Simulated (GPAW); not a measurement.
# Pt chain with one Ni atom in line: current against bias, fitted and tested on a withheld row

System: Pt chain with one Ni atom in line, 16 Pt and 1 Ni in the cell. Cell as run: a = 9.000, b = 9.000, c = 40.493 Å, angles 90.0, 90.0, 90.0°, 17 atoms. From the study “A Pt chain with one Ni atom in line: relaxation, then transmission at several levels”.

Method: GPAW LCAO, PAW setups; relaxation of the junction within the symmetry of its start, lead ends held; GPAW LCAO, PAW setups; Landauer transmission from Green's functions with principal layers (ASE), zero bias (GPAW 26.7.0). Settings shared by all rows: DZP basis, PBE, grid spacing 0.18 Å, smearing width 0.1 eV, energies (-2, 2, 0.025) eV, broadening 0.0001 eV, 1×1×2 SCF mesh, 10 k-points along the leads, period 12 Å, temperature 300 K, collinear spin, starting moments on Ni, summing to 1 μB. The leads kept an estimated spacing and the cell its length, so the junction may be under some tension or compression. The geometry comes from the orbital basis, which tends to overbind, and kept the symmetry of the start, so a structure of lower symmetry may lie lower. Spin-orbit coupling is left out, which matters for the heavy atoms here. The currents use the zero-bias T(E) throughout, which holds only while the bias is small against the distance to the nearest feature. One magnetic start was tried; another order may lie lower.

Current through one cell, from the zero-bias transmission. not self-consistent under bias; the bias window is split evenly.

Computed values, one withheld:

```tsv
bias (V)	current (μA)
0.1	23.8
0.2	47.6
0.5	119.2
1	?
1.5	368.1
2	466.9
```

Fit the rows given and predict the current at bias = 1 V.

**Law.** With a transmission fixed at zero bias and a window split evenly, the current is odd in the bias: the first term is the conductance and the next ones follow the change of the transmission across the window. In symbols, I = c1 V + c3 V³ + c5 V⁵, with current in μA.

**Fit.** Least squares on 5 rows gives c1 = 236.347, c3 = 10.12 and c5 = -2.711.

```tsv
bias (V)	computed	fit	computed − fit
0.1	23.8	23.64	0.16
0.2	47.6	47.35	0.25
0.5	119.2	119.35	-0.15
1.5	368.1	368.09	0.01
2	466.9	466.90	0.00
```

In this fit the linear term is a conductance of 3.05 G₀ (G₀ = 77.48 μS).

**Prediction.** At bias = 1 V the law predicts 243.76 μA. The computed value is 245.6 μA, 1.84 above the prediction (0.8 % of it). The row lies between fitted rows, so this is an interpolation. The miss is 12 times the rms residual of the fit, 0.15.

Measured cost: 28 min on 1 thread of Arm Neoverse N1, shared host (GPAW, transmission, PBE, LCAO, spin-polarised, NiPt16, 17 atoms, k-mesh 1×1×2, basis dzp, transverse mesh 1×1).

[Logs are printed without paths, hosts, clocks, repeated set-up lines and the standing remarks that a program may print on its own settings, such as how far it seeks lower states.]

[Hosts, paths, dates, database ids (printed as entryN), source tags and the programs' standing remarks are cut or masked in the printed files.]
